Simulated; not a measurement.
# Mo2CO2 MXene monolayer in a perpendicular field, part 2 of 3

Aim: how the Mo2CO2 MXene monolayer screens a field along its normal, and what the field does to its bands. A positive field points along +c.

Plane-wave DFT, PBE-D3(BJ), built-in PAW (the session's first sound run).

So far. Step 2 (Relaxing the slab): The lattice constant a goes from 3.025 to 3.074 Å.

## 3. Atoms held, field 0

A sawtooth potential applies the field, turning back in the middle of the vacuum. With the dipole correction the typed value is the field outside the slab. The induced dipole is small, so the SCF threshold is tight.

The cell differs from the one that the last finished run ended in (c 32.838 → 22.483 Å).

Contents of input.yaml:

```yaml
crystal:
  lattice:
    - [3.0744902113, 0.0, 0.0]
    - [-1.5372451057, 2.6625866267, 0.0]
    - [0.0, 0.0, 22.4828715233]
  atoms:
    - { symbol: O, position: [0.3333333333, 0.6666666667, 0.4003047382] }
    - { symbol: Mo, position: [0.6666666667, 0.3333333333, 0.4502964892] }
    - { symbol: C, position: [0.0, 0.0, 0.5] }
    - { symbol: Mo, position: [0.3333333333, 0.6666666667, 0.5497035108] }
    - { symbol: O, position: [0.6666666667, 0.3333333333, 0.5996952618] }
kpoints:
  mp_grid: { grid: [18, 18, 1] }
  band_path:
    path: [[0, 0, 0], [0.5, 0, 0], [0.33333333, 0.33333333, 0], [0, 0, 0]]
    npoints: 16
hamiltonian:
  xc: pbe
  dispersion: d3bj
scf:
  occupations: { method: fermi_dirac, width: 0.05 }
  convergence: { dr2_threshold: 1.0e-10 }
efield:
  axis: 3
  dipole_correction: true
  ramp_position: 0.97
  ramp_width: 0.06
  amplitude: 0
output:
  dos: { projected: true, e_range: [-6, 5] }
  bader: true
  write_potential: true
  write_density: true
  volumetric_format: npy
  elf: true
```

Started as:

```sh
$ dft run input.yaml --threads 2 --pin off --max-ram 3072MiB --backend cpu --events-out ev --progress --plain --runs-dir out
```

Numbers of over 12 decimals in the logs are rounded to 6 here.

The log of the run:

```text
[...]
Crystal: 5 atoms, lattice volume = 184.047 Å³
Basis set: ecut = 420 eV, 3591 PW (Γ)
Bands: 27, of which v1, the nominal top of the filled ones, is band 22 counted from 1 (21 counted from 0)
Symmetry: 6 space group operations
k-points: 37 of 324 (time reversal used)
[...]
SCF iter   1: F=—  HF=-11298.639287 eV  |F-HF|=—  |Δ(HF+E_count)|=         —  Δρ=7.58e-3  dr2=1.08e-1  ethr=1.77e-3  p=-0.000 e·Å  D=-6.03e-15 V/Å  ΔV_dip=0.00 eV  dr2_dipole=7.24e-8  V_vac-E_F(+/−)=6.04/6.04 eV  ⟨swp⟩=9.9  Hψ=6165  notcnv=0
efield: sawtooth ramp at fractional position 0.9700 (set: `efield.ramp_position`, or a place that a band, a saddle search or an elastic batch's reference lends), width 0.0600; the density the first Hamiltonian is built on has a dipole p = -0.000 e·Å; the dipole correction subtracts the counter field D = -6.03e-15 V/Å, which shifts the + side's vacuum level by +0.00 eV against the − side's; the planar-averaged density in the ramp window peaks in size at 5.9e-6 e/Å³
[...]
SCF iter   2: F=—  HF=-11298.639533 eV  |F-HF|=—  |Δ(HF+E_count)|=   2.46e-4  Δρ=7.72e-3  dr2=1.14e-1  ethr=2.45e-4  p=0.000 e·Å  D=3.90e-5 V/Å  ΔV_dip=-0.00 eV  dr2_dipole=2.22e-7  V_vac-E_F(+/−)=6.40/6.40 eV  ⟨swp⟩=4.0  Hψ=2797  notcnv=0
[...]
SCF iter   9: F=-11298.619744 eV  HF=-11298.619744 eV  |F-HF|=4.57e-10  |Δ(HF+E_count)|=   9.66e-9  Δρ=2.19e-7  dr2=7.55e-11  ethr=1.00e-12  p=0.000 e·Å  D=1.50e-7 V/Å  ΔV_dip=-0.00 eV  dr2_dipole=7.04e-12  V_vac-E_F(+/−)=6.32/6.32 eV  ⟨swp⟩=5.2  Hψ=3651  notcnv=0
SCF 1 converged in 9 iterations: F = -11298.619744 eV  dr2 = 7.55e-11
[...]
NSCF: frozen V_eff on 49 k-points
efield: sawtooth ramp at fractional position 0.9700 (kept from the solve that this one continues, or follows in the run), width 0.0600; the density the first Hamiltonian is built on has a dipole p = 0.000 e·Å; the dipole correction subtracts the counter field D = 1.50e-7 V/Å, which shifts the + side's vacuum level by -0.00 eV against the − side's; the planar-averaged density in the ramp window peaks in size at 4.1e-6 e/Å³
WARN: The output density's exchange-correlation potential varies sharply where the density is thin. Do not read a vacuum level from v_tot or v_xc, or from such a field of the output density. On a cell that repeats whose density bears no net charge and no dipole along the vacuum's axis use v_es (v_loc + v_h of the components); under efield.dipole_correction with no amplitude use v_es + v_field, which holds any externa [...]
SCF converged after 9 iterations
Free energy (F): -11298.619744 eV
[...]
Internal energy: -11298.605107 eV  (E = F + TS)
E sigma→0 (E₀):  -11298.612426 eV
Entropy (-TS):   -0.014636 eV (-2.927 meV/atom)
Fermi energy:    0.136259 eV
Dipole field:    D = -0.000004 V/Å  (p = -0.000004 e·Å, saw-weighted, corrected)
Work function:   Φ+ = 6.3229 eV   Φ− = 6.3228 eV
Levels:          The Fermi level and band energies are counted from a zero that moves with the ramp; work functions are not
[...]
--- Band table (eV; the first three rows and the last of 37) ---
  k-point 0: bands = [... 18 lower, -2.1988, -2.1988, -2.1320, -2.1320, -0.4788, 0.4285, 0.4285, 2.0244, ... 1 higher]
  k-point 1: bands = [... 18 lower, -2.6666, -2.2187, -1.7762, -1.6641, -0.4686, 0.4691, 0.5003, 2.0294, ... 1 higher]
  k-point 2: bands = [... 18 lower, -3.1052, -2.1580, -1.6754, -1.2309, -0.3138, 0.6154, 0.6458, 1.9669, ... 1 higher]
  k-point 36: bands = [... 18 lower, -3.8989, -3.8989, -0.4582, -0.3167, -0.3167, 1.6327, 1.6327, 2.2528, ... 1 higher]
--- Bader charges: 5 sites ---
  site symbol  charge [e]  shift [e]
     0      O     -1.0348     0.0003
     1     Mo      1.8075     0.0002
     2      C     -1.5454     0.0001
     3     Mo      1.8075     0.0002
     4      O     -1.0348     0.0003
  estimated error of the sums over rays = 6.9e-4 e
```

Wall time 72 s (2 threads of Arm Neoverse N1, shared host); peak memory 0.5 GiB; 2.4 min of CPU time.

Numbers from this step:

```yaml
energy_at_zero_smearing: -11298.6124 eV
work_function_upper_face: 6.323 eV
dipole_along_the_normal: -3.63e-6 e·Å
```

Running mean over a fixed 2.7 Å (it still follows the layers) of the planar mean; the ramp of the sawtooth is left out. Electron's electrostatic potential energy less the Fermi level against z:

z (Å), electron's electrostatic potential energy less the Fermi level (eV) and a bar from the least value:
```
      3.0        6.3 ##############################
      3.5        6.3 ##############################
      4.0        6.3 ##############################
      4.5        6.3 ##############################
      5.0        6.3 ##############################
      5.5        6.3 ##############################
      6.0        6.3 ##############################
      6.5        6.3 ##############################
      7.0        6.1 ##############################
      7.5        4.8 ############################
      8.0        2.2 #########################
      8.5       -1.6 ###################
      9.0       -6.6 #############
      9.5      -10.7 #######
     10.0      -13.5 ####
     10.5      -14.9 ##
     11.0      -16.2 
     11.5      -16.2 
     12.0      -14.8 ##
     12.5      -13.4 ####
     13.0      -10.6 #######
     13.5       -6.4 #############
     14.0       -1.4 ####################
     14.5        2.3 #########################
     15.0        4.9 ############################
     15.5        6.1 ##############################
     16.0        6.3 ##############################
     16.5        6.3 ##############################
     17.0        6.3 ##############################
     17.5        6.3 ##############################
     18.0        6.3 ##############################
     18.5        6.3 ##############################
     19.0        6.3 ##############################
     19.5        6.3 ##############################
```

The density of states has structure finer than the step of the table below, so its rows give means over 0.2 eV, whole bins alone (the curve runs from -6 to 1.61 eV). Peaks (eV: height): -5.92: 14.3, -5.53: 7.87, -4.81: 9.37, -4.35: 10.6, 0.56: 7.11, 1.31: 17.3, 1.44: 11.8.

Density of states against energy, zero at the Fermi level; means over each step:

```csv
energy (eV),density of states (states/eV a cell)
-5.8,4.82
-5.6,4.19
-5.4,3.19
-5.2,3.18
-5.0,2.99
-4.8,5.33
-4.6,4.32
-4.4,6.04
-4.2,3.72
-4.0,2.56
-3.8,4.16
-3.6,2.55
-3.4,2.11
-3.2,1.94
-3.0,2.97
-2.8,2.02
-2.6,0.654
-2.4,0.847
-2.2,1.54
-2.0,1.80
-1.8,3.60
-1.6,1.48
-1.4,1.27
-1.2,1.18
-1.0,1.24
-0.8,1.25
-0.6,1.60
-0.4,2.58
-0.2,1.99
0.0,2.00
0.2,2.39
0.4,4.01
0.6,4.87
0.8,1.67
1.0,1.30
1.2,2.82
1.4,10.0
```

Projected DOS per atom over height of the atomic layer and energy from the Fermi level. Layers: O Mo C Mo O from below.

Values in states/eV, 22 rows by 5 columns, each cell a mean:
```
0.38 2.88 0.37 2.88 0.38
0.09 0.84 0.17 0.84 0.09
0.12 0.98 0.10 0.98 0.12
0.19 1.85 0.19 1.85 0.19
0.11 0.88 0.13 0.88 0.11
0.18 0.75 0.17 0.75 0.18
0.24 0.58 0.14 0.58 0.24
0.19 0.37 0.09 0.37 0.19
0.20 0.35 0.10 0.35 0.20
0.40 0.60 0.13 0.60 0.40
0.50 0.48 0.10 0.48 0.50
0.39 0.13 0.16 0.13 0.39
0.42 0.10 0.23 0.10 0.42
0.88 0.21 0.44 0.21 0.88
0.70 0.21 0.35 0.21 0.70
1.06 0.42 0.45 0.42 1.06
1.00 0.46 0.26 0.46 1.00
1.78 0.64 0.26 0.64 1.78
1.51 0.65 0.16 0.65 1.51
0.90 0.59 0.25 0.59 0.90
0.65 0.72 0.75 0.72 0.65
1.10 1.34 0.79 1.34 1.10
```
Columns: height of the atomic layer (Å) from 9 to 13.5; rows upwards: energy from the Fermi level (eV) from -5.96 to 1.6.

Electronic bands along the path, in eV, zero at the Fermi level:

```csv
point,band 19,band 20,band 21,band 22,band 23,band 24,band 25,band 26
Γ,-2.33,-2.33,-2.27,-2.27,-0.61,0.29,0.29,1.89
halfway,-3.71,-2.87,-2.00,-0.66,0.42,0.76,1.27,1.80
M,-3.14,-2.79,-2.27,0.31,0.33,1.23,1.35,1.84
halfway,-4.01,-3.15,-1.51,0.09,0.10,1.34,1.45,1.98
K,-4.04,-4.04,-0.59,-0.45,-0.45,1.50,1.50,2.12
halfway,-3.81,-3.04,-1.59,-0.86,0.66,1.07,1.35,1.75
Γ,-2.33,-2.33,-2.27,-2.27,-0.61,0.29,0.29,1.89
```

ELF in the ca plane at fractional y = 0.333, with atoms of Mo and O within 0.2 Å of it. It is the smooth field of the valence electrons, not physical close to the nuclei.

Ten even steps from '0' (0.00) to '9' (0.83), each cell a mean:
```
00000000000000000002223664343214898631000000
00000000000000000000137887322138889962000000
00000000000000000000148658421148659973000000
00000000000000000000127887322137999962000000
00000000000000000012323553343213788531000000
00000000000000000135653124663332222100000000
00000000000000000136764235763343100000000000
00000000000000000125652123663221233100000000
```
Columns run along c (16.0 Å, from fractional 0.07 to 0.78 of the cell), rows up along a (3.1 Å). Atoms in or near the plane, at fractional coordinates: Mo at (0.45, 0.67), O at (0.60, 0.67).

Valence density in the ca plane at fractional y = 0.333, with atoms of Mo and O within 0.2 Å of it. It is the smooth field of the valence electrons, not physical close to the nuclei.

Values in e/Å³, 5 rows by 16 columns, each cell a mean:
```
0.0 0.0 0.0 0.0 0.0 0.0 0.0 0.2 2.6 1.3 0.3 1.0 1.2 0.0 0.0 0.0
0.0 0.0 0.0 0.0 0.0 0.0 0.0 0.4 5.3 2.7 0.2 2.4 3.7 0.1 0.0 0.0
0.0 0.0 0.0 0.0 0.0 0.0 0.0 0.2 2.7 1.3 0.3 1.0 1.3 0.0 0.0 0.0
0.0 0.0 0.0 0.0 0.0 0.0 0.0 0.3 0.4 0.5 0.7 0.5 0.1 0.0 0.0 0.0
0.0 0.0 0.0 0.0 0.0 0.0 0.0 0.3 0.4 0.5 0.7 0.5 0.1 0.0 0.0 0.0
```
Columns run along c (16.0 Å, from fractional 0.07 to 0.78 of the cell), rows up along a (3.1 Å). Atoms in or near the plane, at fractional coordinates: Mo at (0.45, 0.67), O at (0.60, 0.67).

Electrostatic potential energy in the ca plane at fractional y = 0.333, with atoms of Mo and O within 0.2 Å of it. With pseudopotentials it is smooth inside the atoms' cores, unlike the true potential.

Values in eV, 5 rows by 16 columns, each cell a mean:
```
  6   6   6   6   6   6   6  -2 -38 -21  -3  -9  -8   6   6   6
  6   6   6   6   6   6   5  -7 -50 -33  -1 -22 -29   6   6   6
  6   6   6   6   6   6   6  -2 -38 -21  -3 -10  -9   6   6   6
  6   6   6   6   6   6   6   2  -5  -5 -12 -10   3   6   6   6
  6   6   6   6   6   6   6   2  -5  -4 -12 -10   3   6   6   6
```
Columns run along c (16.0 Å, from fractional 0.07 to 0.78 of the cell; values clipped at the 3rd and 97th percentile), rows up along a (3.1 Å). Atoms in or near the plane, at fractional coordinates: Mo at (0.45, 0.67), O at (0.60, 0.67).

The work function of the upper face is 6.32 eV.

## 4. Atoms held, field 0.05 V/Å

Changes to input.yaml since step 3:

```diff
@@ -27,6 +27,4 @@
   ramp_width: 0.06
-  amplitude: 0
+  amplitude: 0.05
 output:
-  dos: { projected: true, e_range: [-6, 5] }
-  bader: true
   write_potential: true
@@ -34,2 +32 @@
   volumetric_format: npy
-  elf: true
```

The log of the run:

```text
[...]
Crystal: 5 atoms, lattice volume = 184.047 Å³
Basis set: ecut = 420 eV, 3591 PW (Γ)
Bands: 27, of which v1, the nominal top of the filled ones, is band 22 counted from 1 (21 counted from 0)
Symmetry: 6 space group operations
k-points: 37 of 324 (time reversal used)
[...]
k-point 0: bands = [... 18 lower, -2.1988, -2.1988, -2.1320, -2.1320, -0.4788, 0.4285, 0.4285, 2.0244, ... 1 higher]
  k-point 1: bands = [... 18 lower, -2.6666, -2.2187, -1.7762, -1.6641, -0.4686, 0.4691, 0.5003, 2.0293, ... 1 higher]
  k-point 2: bands = [... 18 lower, -3.1053, -2.1580, -1.6755, -1.2310, -0.3138, 0.6154, 0.6458, 1.9669, ... 1 higher]
  k-point 36: bands = [... 18 lower, -3.9019, -3.8960, -0.4583, -0.3169, -0.3167, 1.6316, 1.6337, 2.2528, ... 1 higher]
[key lines of the parts left out:]
SCF converged after 13 iterations
Free energy (F): -11298.620054 eV
Fermi energy:    0.136210 eV
Dipole field:    D = 0.012210 V/Å  (p = 0.012418 e·Å, saw-weighted, corrected)
```

Elapsed: 37 s, on 2 threads; peak memory 0.49 GiB; 73 s of CPU time.

The dipole is 0.0124 e·Å.

## 5. Atoms held, field -0.05 V/Å

Changes to input.yaml since step 4:

```diff
@@ -27,3 +27,3 @@
   ramp_width: 0.06
-  amplitude: 0.05
+  amplitude: -0.05
 output:
```

The log of the run:

```text
[...]
Crystal: 5 atoms, lattice volume = 184.047 Å³
Basis set: ecut = 420 eV, 3591 PW (Γ)
Bands: 27, of which v1, the nominal top of the filled ones, is band 22 counted from 1 (21 counted from 0)
Symmetry: 6 space group operations
k-points: 37 of 324 (time reversal used)
[...]
k-point 0: bands = [... 18 lower, -2.1988, -2.1988, -2.1320, -2.1320, -0.4788, 0.4285, 0.4285, 2.0244, ... 1 higher]
  k-point 1: bands = [... 18 lower, -2.6666, -2.2187, -1.7762, -1.6641, -0.4686, 0.4691, 0.5003, 2.0293, ... 1 higher]
  k-point 2: bands = [... 18 lower, -3.1053, -2.1580, -1.6755, -1.2310, -0.3138, 0.6153, 0.6458, 1.9669, ... 1 higher]
  k-point 36: bands = [... 18 lower, -3.9019, -3.8960, -0.4583, -0.3169, -0.3167, 1.6316, 1.6337, 2.2528, ... 1 higher]
[key lines of the parts left out:]
SCF converged after 13 iterations
Free energy (F): -11298.620054 eV
Fermi energy:    0.136208 eV
Dipole field:    D = -0.012210 V/Å  (p = -0.012419 e·Å, saw-weighted, corrected)
```

Elapsed: 39 s, on 2 threads; peak memory 0.48 GiB.

The dipole is -0.0124 e·Å.

## 6. Atoms held, field 0.1 V/Å

Changes to input.yaml since step 5:

```diff
@@ -27,3 +27,3 @@
   ramp_width: 0.06
-  amplitude: -0.05
+  amplitude: 0.1
 output:
```

The log of the run:

```text
[...]
Crystal: 5 atoms, lattice volume = 184.047 Å³
Basis set: ecut = 420 eV, 3591 PW (Γ)
Bands: 27, of which v1, the nominal top of the filled ones, is band 22 counted from 1 (21 counted from 0)
Symmetry: 6 space group operations
k-points: 37 of 324 (time reversal used)
[...]
k-point 0: bands = [... 18 lower, -2.1990, -2.1990, -2.1321, -2.1321, -0.4790, 0.4283, 0.4283, 2.0242, ... 1 higher]
  k-point 1: bands = [... 18 lower, -2.6668, -2.2189, -1.7764, -1.6643, -0.4688, 0.4689, 0.5001, 2.0291, ... 1 higher]
  k-point 2: bands = [... 18 lower, -3.1055, -2.1582, -1.6756, -1.2311, -0.3140, 0.6152, 0.6456, 1.9667, ... 1 higher]
  k-point 36: bands = [... 18 lower, -3.9048, -3.8930, -0.4584, -0.3172, -0.3167, 1.6303, 1.6346, 2.2526, ... 1 higher]
[key lines of the parts left out:]
SCF converged after 13 iterations
Free energy (F): -11298.620986 eV
Fermi energy:    0.136043 eV
Dipole field:    D = 0.024420 V/Å  (p = 0.024837 e·Å, saw-weighted, corrected)
```

Wall time 38 s (2 threads); peak memory 0.48 GiB.

The dipole is 0.0248 e·Å.

## 7. Single point, field 0.2 V/Å

Changes to input.yaml since step 6:

```diff
@@ -27,3 +27,3 @@
   ramp_width: 0.06
-  amplitude: 0.1
+  amplitude: 0.2
 output:
```

The log of the run:

```text
[...]
Crystal: 5 atoms, lattice volume = 184.047 Å³
Basis set: ecut = 420 eV, 3591 PW (Γ)
Bands: 27, of which v1, the nominal top of the filled ones, is band 22 counted from 1 (21 counted from 0)
Symmetry: 6 space group operations
k-points: 37 of 324 (time reversal used)
[...]
k-point 0: bands = [... 18 lower, -2.1998, -2.1998, -2.1326, -2.1326, -0.4796, 0.4277, 0.4277, 2.0236, ... 1 higher]
  k-point 1: bands = [... 18 lower, -2.6674, -2.2196, -1.7770, -1.6649, -0.4694, 0.4683, 0.4994, 2.0284, ... 1 higher]
  k-point 2: bands = [... 18 lower, -3.1061, -2.1589, -1.6762, -1.2318, -0.3147, 0.6145, 0.6449, 1.9659, ... 1 higher]
  k-point 36: bands = [... 18 lower, -3.9105, -3.8870, -0.4591, -0.3180, -0.3172, 1.6275, 1.6361, 2.2519, ... 1 higher]
[key lines of the parts left out:]
SCF converged after 13 iterations
Free energy (F): -11298.624711 eV
Fermi energy:    0.135382 eV
Dipole field:    D = 0.048842 V/Å  (p = 0.049678 e·Å, saw-weighted, corrected)
```

Wall time 39 s (2 threads); peak memory 0.48 GiB; 76 s of CPU time.

The dipole is 0.0497 e·Å.

## 8. Single point, field 0.3 V/Å

Changes to input.yaml since step 7:

```diff
@@ -27,4 +27,6 @@
   ramp_width: 0.06
-  amplitude: 0.2
+  amplitude: 0.3
 output:
+  dos: { projected: true, e_range: [-6, 5] }
+  bader: true
   write_potential: true
@@ -32 +34,2 @@
   volumetric_format: npy
+  elf: true
```

The log of the run:

```text
[...]
Crystal: 5 atoms, lattice volume = 184.047 Å³
Basis set: ecut = 420 eV, 3591 PW (Γ)
Bands: 27, of which v1, the nominal top of the filled ones, is band 22 counted from 1 (21 counted from 0)
Symmetry: 6 space group operations
k-points: 37 of 324 (time reversal used)
[...]
k-point 36: bands = [... 18 lower, -3.9161, -3.8811, -0.4602, -0.3194, -0.3181, 1.6243, 1.6371, 2.2508, ... 1 higher]
--- Bader charges: 5 sites ---
  site symbol  charge [e]  shift [e]
     0      O     -1.0450     0.0003
     1     Mo      1.8035     0.0002
     2      C     -1.5455     0.0001
     3     Mo      1.8116     0.0002
     4      O     -1.0246     0.0003
  estimated error of the sums over rays = 6.9e-4 e
[key lines of the parts left out:]
SCF converged after 13 iterations
Free energy (F): -11298.630922 eV
Fermi energy:    0.134275 eV
Dipole field:    D = 0.073271 V/Å  (p = 0.074525 e·Å, saw-weighted, corrected)
```

It took 76 s on 2 threads; peak memory 0.48 GiB.

The dipole is 0.0745 e·Å.

(Continued in part 3 of 3.)

[Logs are printed without paths, hosts, clocks, repeated set-up lines and the standing remarks that a program may print on its own settings, such as how far it seeks lower states.]

[Hosts, paths, dates, database ids (printed as entryN), source tags and the programs' standing remarks are cut or masked in the printed files.]

[Maps of the electrostatic potential energy from the program leave out the sawtooth potential of an applied field or a dipole correction, so their vacuum need not be flat; planar profiles and work functions include it.]
